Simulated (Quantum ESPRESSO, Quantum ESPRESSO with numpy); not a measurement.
Computed results, one entry a study.

```
Carriers in C
1.0
     0.00000    1.77704    1.77704
     1.77704    0.00000    1.77704
     1.77704    1.77704    0.00000
C
2
Direct
  0.00000 0.00000 0.00000
  0.25000 0.25000 0.25000
# method: DFT PBEsol, scalar-relativistic, plane waves, GBRV ultrasoft pseudopotentials
# program: Quantum ESPRESSO 7.5 and Quantum ESPRESSO with numpy post-processing
# settings of one run: cutoff 45 Ry, 10×10×10 k-mesh, fixed occupations, SCF threshold 1.00e-11 Ry
# cost: 8 runs, 11 s in all on 8 MPI ranks of Arm Neoverse V1, shared host (the runs of this entry)
# notes: Semilocal functionals usually give gaps that are too small, and light masses that are too light along with them. Without spin–orbit coupling the valence top is threefold; the coupling would split off one band and change the heavy-hole masses.
# gap: 4.035 eV, indirect
# valence-band maximum: Γ
# conduction-band minimum: Γ–X at 0.73
# electron masses (mₑ): 0.286, 0.286, 1.62
# electron valleys: 6
# hole masses along [100], from the top branch down (mₑ): 0.523, 0.289, 0.289
# hole masses along [111], from the top branch down (mₑ): 0.68, 0.68, 0.17
# Seebeck coefficient at 300 K, n-type 1e19 cm⁻³ (x, y, z): -372, -372, -372 µV/K
# Seebeck coefficient at 300 K, p-type 1e19 cm⁻³ (x, y, z): 294, 294, 294 µV/K
```

[Launcher and loader lines and one remark on files are left out of these logs.]

[Logs are printed without paths, hosts, clocks, repeated set-up lines and the standing remarks that a program may print on its own settings, such as how far it seeks lower states.]

[Hosts, paths, dates, database ids (printed as entryN), source tags and the programs' standing remarks are cut or masked in the printed files.]
